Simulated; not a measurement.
# Li(110) slab, 5 layers, mode at Γ of 55.7i cm⁻¹, pattern of space group no. 38: energy from the parent against largest atomic shift, fitted and tested on a withheld row

System: Li(110) slab, 5 layers, mode at Γ of 55.7i cm⁻¹, pattern of space group no. 38, 5 Li in the cell. Cell as run: a = 3.026, b = 3.026, c = 43.542 Å, angles 90.0, 90.0, 65.5°, 5 atoms. From the study “Li(110) slab, 5 layers: a soft mode frozen in”.

Method: DFT PBEsol, scalar-relativistic, plane waves, PAW; PAW set soft_1. Settings shared by all rows: cutoff 420 eV, Methfessel-Paxton occupations, smearing width 0.2 eV. Each path keeps the symmetry of its pattern, so a lower phase may lie along a pattern not tried. In a sheet or slab the interpolated bending branch near Γ is rough, since the rotational sum rule isn't imposed. The starting cell was built on a prototype and not taken from a measurement.

Computed values, one withheld:

| largest atomic shift (Å) | energy from the parent (meV/atom) |
| --- | --- |
| 0 | 0.000 |
| 0.04 | -0.036 |
| 0.08 | -0.140 |
| 0.14 | -0.404 |
| 0.22 | ? |
| 0.32 | -1.001 |
| 0.45 | 0.845 |
| 0.6 | 8.395 |

**Question.** What energy from the parent should the row at largest atomic shift = 0.22 Å hold? Fit a suitable law to the other rows.

**Law.** Measured from the parent, where it is zero, the energy is expanded in even powers of the amplitude, as for a mode whose two signs are alike. In symbols, E = c2 u² + c4 u⁴ + c6 u⁶, with energy from the parent in meV/atom.

**Fit.** Least squares on 6 rows gives c2 = -25.0046, c4 = 156.437 and c6 = -61.6621.

| largest atomic shift (Å) | computed | fit | computed − fit |
| --- | --- | --- | --- |
| 0.04 | -0.036 | -0.0396 | 0.0036 |
| 0.08 | -0.140 | -0.1536 | 0.0136 |
| 0.14 | -0.404 | -0.4305 | 0.0265 |
| 0.32 | -1.001 | -0.9863 | -0.0147 |
| 0.45 | 0.845 | 0.8394 | 0.0056 |
| 0.6 | 8.395 | 8.3957 | -0.0007 |

The quadratic term is negative, so the parent is unstable along this mode; the fit's minimum lies at u = 0.29 Å, 1.03 meV/atom down.

**Prediction.** At largest atomic shift = 0.22 Å the law predicts -0.8508 meV/atom. The computed value is -0.832 meV/atom, 0.0188 above the prediction. The row lies between fitted rows, so this is an interpolation. The miss is 1.4 times the rms residual of the fit, 0.0138.

Wall times in the study that this comes from, which may hold more runs than are used here (PBEsol, Li, 5 atoms, cutoff 420 eV), all on 4 threads of Arm Neoverse V1, shared host:

| run | k-mesh | q-mesh | runs | wall time |
| --- | --- | --- | --- | --- |
| SCF | 6×6×1 | – | 1 | 2.3 s |
| cell relaxation | 12×12×1 | – | 2 | 28 to 35 s each |
| DFPT phonons | 12×12×1 | – | 1 | 67 s |
| DFPT phonons | 12×12×1 | 4×4×1 | 1 | 17 min |
| SCF | 12×12×1 | – | 8 | 6.8 to 12 s each |

[Hosts, paths, dates, database ids (printed as entryN), source tags and the programs' standing remarks are cut or masked in the printed files.]
